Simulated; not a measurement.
# Localised basis functions on twisted h-AlN/h-SiC alternating trilayer, 38.21° (42 atoms), part 2 of 2

Aim: test how closely localised support functions follow the reference on twisted h-AlN/h-SiC alternating trilayer, 38.21° (42 atoms), and at what cost. A setting counts as converged where the r.m.s. difference of forces stays under 1 % of the r.m.s. force.

Kohn-Sham DFT, PBE+D3(BJ), PAW (set soft_2), plane waves.

The cell: 14 Al, 14 N, 7 Si and 7 C. Beside vacuum, support functions can miss their usual error bounds without a warning.

So far. Step 12 (Support functions medium, radius 5.81 Å): Forces differ from the reference by 0.11 meV/Å r.m.s., 0.031 % of their size, well within a tolerance of 1 %; the energy by -0.21 meV/atom. It took 6.4 times the reference's time (shared host, so rough). The two runs also began from different starting densities, which bears on cycles and time.

## (16) The first run in detail

The first run, on the default basis, asked for the full analyses, so its electronic structure is set out here.

Length of the force by element:

```csv
element,coordination,atoms,mean length of the force (eV/Å),spread,least,most
Al,all,14,0.510,0.244,0.0937,0.992
C,all,7,0.703,0.146,0.515,0.961
N,all,14,0.600,0.213,0.247,1.08
Si,all,7,0.500,0.250,0.217,0.900
```

Löwdin charges by element (they lack the spilled electrons, 0.041 e an atom on average):

```csv
element,coordination,atoms,mean charge (e),spread,least,most
Al,all,14,1.14,0.004,1.14,1.15
C,all,7,-0.96,0.0116,-0.979,-0.949
N,all,14,-1.08,0.0038,-1.09,-1.08
Si,all,7,1.08,0.0104,1.06,1.10
```

By region:

```csv
region,atoms,mean length of the force (eV/Å)
layer 1,14,0.545
layer 2,14,0.602
layer 3,14,0.565
```

Density of states as counts of states in windows of 1 eV (from the Fermi level), total and the larger projections:

```csv
from (eV),to (eV),total,N p,layer 2,layer 3,layer 1,C p,Al p
-10,-9,0.1,0.0,0.1,0.0,0.0,0.0,0.0
-9,-8,5.7,0.0,5.6,0.0,0.0,2.9,0.0
-8,-7,2.7,0.0,2.7,0.0,0.0,1.4,0.0
-7,-6,8.9,4.0,2.9,3.1,2.9,1.6,0.6
-6,-5,21.7,10.2,6.4,7.4,7.7,3.5,2.0
-5,-4,15.8,7.0,6.2,4.9,4.6,3.8,1.3
-4,-3,25.3,13.2,7.8,8.7,8.5,5.3,3.3
-3,-2,29.1,19.8,5.4,11.5,11.8,3.9,3.3
-2,-1,15.0,10.2,3.6,5.5,5.5,2.9,0.8
-1,0,1.8,0.9,0.8,0.4,0.5,0.7,0.0
0,1,1.8,0.1,1.3,0.2,0.2,0.2,0.3
1,2,5.6,0.4,3.4,0.8,0.8,0.6,0.5
2,3,10.7,0.6,5.4,1.8,1.8,1.3,1.4
3,4,14.5,1.3,3.9,4.0,3.6,1.2,5.0
```

The curve was stored every 0.100 eV, coarse against its broadening of 0.08 eV, so these counts are rough.

Between -16 and -10 eV lie 42 more states.

The levels nearest the highest filled one (over half full), pooled over k-points and spins:

```csv
level less the highest filled one (eV),occupation
-0.440,2
-0.387,2
-0.0657,2
-0.0574,2
-0.0459,2
0,2
1.56,0
1.66,0
1.66,0
1.70,0
2.10,0
2.11,0
```

Planar average of the electrostatic potential energy along the normal, with the Fermi level as zero, after a running mean with a triangular window 4 Å wide at its base:

```csv
height (Å),potential energy (eV)
0.0,3.96
0.6,3.97
1.1,3.97
1.7,3.97
2.3,3.98
2.8,3.98
3.5,3.96
4.1,3.84
4.7,3.30
5.2,1.75
5.8,-0.63
6.4,-3.05
6.9,-4.43
7.5,-3.90
8.1,-2.85
8.6,-3.20
9.2,-4.95
9.8,-7.31
10.5,-7.64
11.0,-5.33
11.6,-3.31
12.2,-2.64
12.7,-3.55
13.3,-4.48
13.8,-3.59
14.4,-1.32
15.0,1.15
15.5,2.95
16.1,3.70
16.7,3.89
17.4,3.93
17.9,3.94
18.5,3.95
19.1,3.95
19.6,3.96
20.2,3.96
```

Valence density in the ca plane at fractional y = 0.044, with atoms of N and C within 0.2 Å of it. It is the smooth field of the valence electrons, not physical close to the nuclei.

Ten steps, logarithmic in the rise over the least value, from '0' (0.0 e/Å³) to '9' (3.6 e/Å³), each cell a mean:
```
00000000001233332111234332111233321100000000
00000000001345543212355543212345432100000000
00000000012345543223567764222455542100000000
00000000012345543223578874322445542100000000
00000000001234433223578875322344432100000000
00000000001233332223578764222333332100000000
00000000001234432223467654212334332100000000
00000000001244443223455553222344432100000000
00000000001345543223444443222355542100000000
00000000012345543223455554222455542100000000
00000000012344443223456654222344442100000000
00000000001232232222456543222333332100000000
00000000001233332212345543212333332100000000
00000000012345543212344432212455542100000000
00000000012467764222344432223567753200000000
00000000012579985322345543224689864210000000
00000000013589985323456553224799974210000000
00000000012579985323456654224689864210000000
00000000012457764222456543223567653100000000
00000000001244443212344432112344432100000000
00000000001123322111233322111223221000000000
00000000001122221111223221111222221000000000
```
Columns run along c (16.0 Å, from fractional 0.11 to 0.89 of the cell), rows up along a (8.2 Å). Atoms in or near the plane, at fractional coordinates: N at (0.34, 0.24), C at (0.50, 0.81), N at (0.66, 0.24).

ELF in the ca plane at fractional y = 0.044, with atoms of N and C within 0.2 Å of it. It is the smooth field of the valence electrons, not physical close to the nuclei.

Ten even steps from '0' (0.00) to '9' (0.88), each cell a mean:
```
00000012333210012333210013343210000000000000
00000135677520136777520135776531000000000000
00001247888731258778751147888642100000000000
00001246777631268426861147777642000000000000
00000123333321378526862123333321000000000000
00000011111110379989862011111110000000000000
00000112333210269999851013333211000000000000
00000134566420256656641124665421000000000000
00001246777631244223441136777532000000000000
00001246888631257666641147888642100000000000
00001245544531258999851145446532000000000000
00000122000121147888641121001221000000000000
00000122000111135666420111001221000000000000
00001246766631024454310146667642100000000000
00002468999851023444310269999863100000000000
00012478878962124445421379779864210000000000
00013578725862147888731378427864210000000000
00012478867862148999841278768864210000000000
00001357888741137898630158888753100000000000
00000124565420023555310024565421000000000000
00000001111100001121100001111100000000000000
00000000111000000010000001111000000000000000
```
Columns run along c (16.0 Å, from fractional 0.18 to 0.97 of the cell), rows up along a (8.2 Å). Atoms in or near the plane, at fractional coordinates: N at (0.34, 0.24), C at (0.50, 0.81), N at (0.66, 0.24).

Mean Löwdin charges: Al +1.14, C -0.96, N -1.08, Si +1.08 e (they miss 1.0 % of the electrons, so they add up to more than the cell's charge). The potential stands 4.72 eV above the highest filled level over the upper face and 4.76 eV under the lower one, a reading of the ionisation potential at this level, but a rough one: there is no dipole correction, and the values are taken inside the vacuum, not at the faces.

## (17) Distances and neighbours

Bonds and neighbours are counted at the geometry of the runs.

Normalised to the volume that the atoms fill. Pair distribution functions g(r), in bins of 0.2 Å:

```csv
r (Å),total,Al-Al,Al-N,Al-C,Al-Si,N-N,N-C
1.70,2.54,0.00,7.95,0.00,0.00,0.00,0.00
1.90,1.80,0.00,5.10,0.00,0.00,0.00,0.00
2.10,0.00,0.00,0.00,0.00,0.00,0.00,0.00
2.30,0.00,0.00,0.00,0.00,0.00,0.00,0.00
2.50,0.00,0.00,0.00,0.00,0.00,0.00,0.00
2.70,0.00,0.00,0.00,0.00,0.00,0.00,0.00
2.90,0.00,0.00,0.00,0.00,0.00,0.00,0.00
3.10,2.98,8.67,0.00,0.00,0.40,8.65,0.40
3.30,0.58,0.00,0.00,1.14,1.41,0.00,1.58
3.50,1.05,0.00,2.12,1.01,0.68,0.00,0.51
3.70,1.15,0.00,1.14,1.80,1.55,0.00,1.69
3.90,0.53,0.00,0.00,0.76,1.67,0.00,1.53
4.10,0.27,0.00,0.00,1.20,0.00,0.00,0.00
4.30,0.33,0.00,0.00,1.50,0.00,0.00,0.00
4.50,0.54,0.00,0.00,0.00,2.43,0.00,2.43
4.70,1.71,0.00,3.71,0.99,1.06,0.00,1.06
4.90,0.33,0.00,0.00,1.58,0.00,0.00,0.00
5.10,0.21,0.00,0.00,0.15,0.82,0.00,0.82
5.30,1.20,1.94,0.00,0.73,1.78,1.80,1.78
5.50,0.51,0.95,0.00,0.80,0.00,1.09,0.00
5.70,0.42,0.00,0.00,1.16,0.75,0.00,0.74
5.90,0.15,0.00,0.00,0.65,0.06,0.00,0.00
6.10,0.40,0.05,0.00,0.37,1.26,0.05,1.32
6.30,1.25,2.46,0.00,0.91,1.23,2.46,1.23
6.50,0.83,0.00,2.42,0.33,0.00,0.00,0.00
6.70,0.48,0.00,0.55,1.07,0.54,0.00,0.54
6.90,0.36,0.00,0.00,0.43,1.08,0.00,1.25
7.10,0.64,1.68,0.55,0.08,0.41,1.68,0.24
```

Bonds by pair of elements; cutoffs follow the first minimum of g(r), held within bounds set by covalent radii, and pairs that aren't listed don't count as bonded:

```csv
pair A-B,cutoff (Å),bonds,mean length (Å),spread (Å),shortest (Å),B about A,A about B
Al-N,2.25,42,1.80,0.015,1.77,3,3
C-Si,2.23,21,1.80,0.017,1.77,3,3
```

How many atoms have how many bonded neighbours:

```csv
element,mean,3
Al,3,14
C,3,7
N,3,14
Si,3,7
```

By these cutoffs all Al atoms have 3, all C atoms have 3, all N atoms have 3 and all Si atoms have 3 bonded neighbours.

The surroundings of N6, picked at random, nearest first, numbered as they follow in the input and with coordinates relative to it.

```csv
atom,x,y,z,distance (Å),bonds,Löwdin charge (e),Fx,Fy,Fz (eV/Å)
N6,0.00,0.00,0.00,0.00,3,-1.08,-0.35,-0.18,-0.26
Al9,1.75,0.33,0.01,1.78,3,1.15,0.17,0.39,0.20
Al5,-1.19,1.34,-0.01,1.80,3,1.14,0.18,0.58,0.04
Al3,-0.61,-1.70,0.01,1.81,3,1.14,0.00,0.34,-0.06
N4,0.56,-3.04,0.00,3.10,3,-1.08,0.45,-0.40,-0.22
N12,2.33,2.04,0.01,3.10,3,-1.08,0.14,-0.19,-0.08
N10,2.93,-1.03,0.00,3.10,3,-1.09,0.01,0.55,-0.06
N8,-0.61,3.07,0.01,3.13,3,-1.08,-0.48,-0.57,-0.41
N14,-2.37,-2.05,0.02,3.13,3,-1.08,-0.52,0.48,-0.19
N2,-2.96,1.05,0.01,3.14,3,-1.08,-0.06,-0.75,-0.10
```

The column of bonds counts only the pairs Al-N within 2.25 Å, C-Si within 2.23 Å; other neighbours, such as metal atoms beside each other in a compound, aren't counted, and periodic images can show an atom twice.

## (18) Results

| Property | Result |
| --- | --- |
| free energy per atom | -455.5935 eV/atom |
| r.m.s. force component | 0.356 eV/Å |
| gap (highest filled to lowest empty level) | 1.556 eV |
| potential in mid-vacuum, over the Fermi level | 3.96 eV |
| wall time of the 12 DFT runs | 68 min |

In words: Against plane waves at 750 eV, the forces differ by 0.19 meV/Å (0.054 %) with support functions medium, and by 0.03 meV/Å in the closest run (support functions high). At 42 atoms the fastest of the runs at a preset level, support functions low, takes 2.0 times the time of plane waves, in 13 SCF cycles against 8. Differences between support functions and plane waves include what basis error the plane-wave run still has. As the radius goes from 3.76 to 5.81 Å, the force difference goes from 0.22 to 0.11 meV/Å (not steadily; the least is 0.10 at 5.23 Å), while the time lies between 3.6 min and 14 min.

The highest filled and lowest empty levels differ by 1.56 eV (on the run's k-points); a semilocal functional tends to put such gaps too low. The potential stands 4.72 eV above the highest filled level over the upper face and 4.76 eV under the lower one, a reading of the ionisation potential at this level, but a rough one: there is no dipole correction, and the values are taken inside the vacuum, not at the faces. Counting bonds as in the table, all Al atoms have 3, all C atoms have 3, all N atoms have 3 and all Si atoms have 3 bonded neighbours.

What to keep in mind: The geometry was built by rule, was displaced at random and isn't relaxed at this level: its force components are 0.36 eV/Å r.m.s.

Measured cost of this study's runs, whether or not they are used above (Al2SiCN2, 42 atoms), all on 4 threads of Arm Neoverse N1, shared host:

| run | level | k-mesh | cutoff | runs | wall time |
| --- | --- | --- | --- | --- | --- |
| SCF and DOS | PBE+D3(BJ) | 3×3×1 | 420 eV | 1 | 93 s |
| SCF | PBE+D3(BJ) | 3×3×1 | 750 eV | 1 | 2.2 min |
| SCF | PBE+D3(BJ), medium-accuracy support functions | 3×3×1 | 420 eV | 7 | 3.6 to 14 min each |
| SCF | PBE+D3(BJ), low-accuracy support functions | 3×3×1 | 420 eV | 1 | 4.4 min |
| SCF | PBE+D3(BJ), high-accuracy support functions | 3×3×1 | 420 eV | 1 | 11 min |
| SCF and DOS (altered settings) | PBE+D3(BJ) | 2×2×1 | 420 eV | 1 | 34 s |

[Logs are printed without paths, hosts, clocks, repeated set-up lines and the standing remarks that a program may print on its own settings, such as how far it seeks lower states.]

[Hosts, paths, dates, database ids (printed as entryN), source tags and the programs' standing remarks are cut or masked in the printed files.]
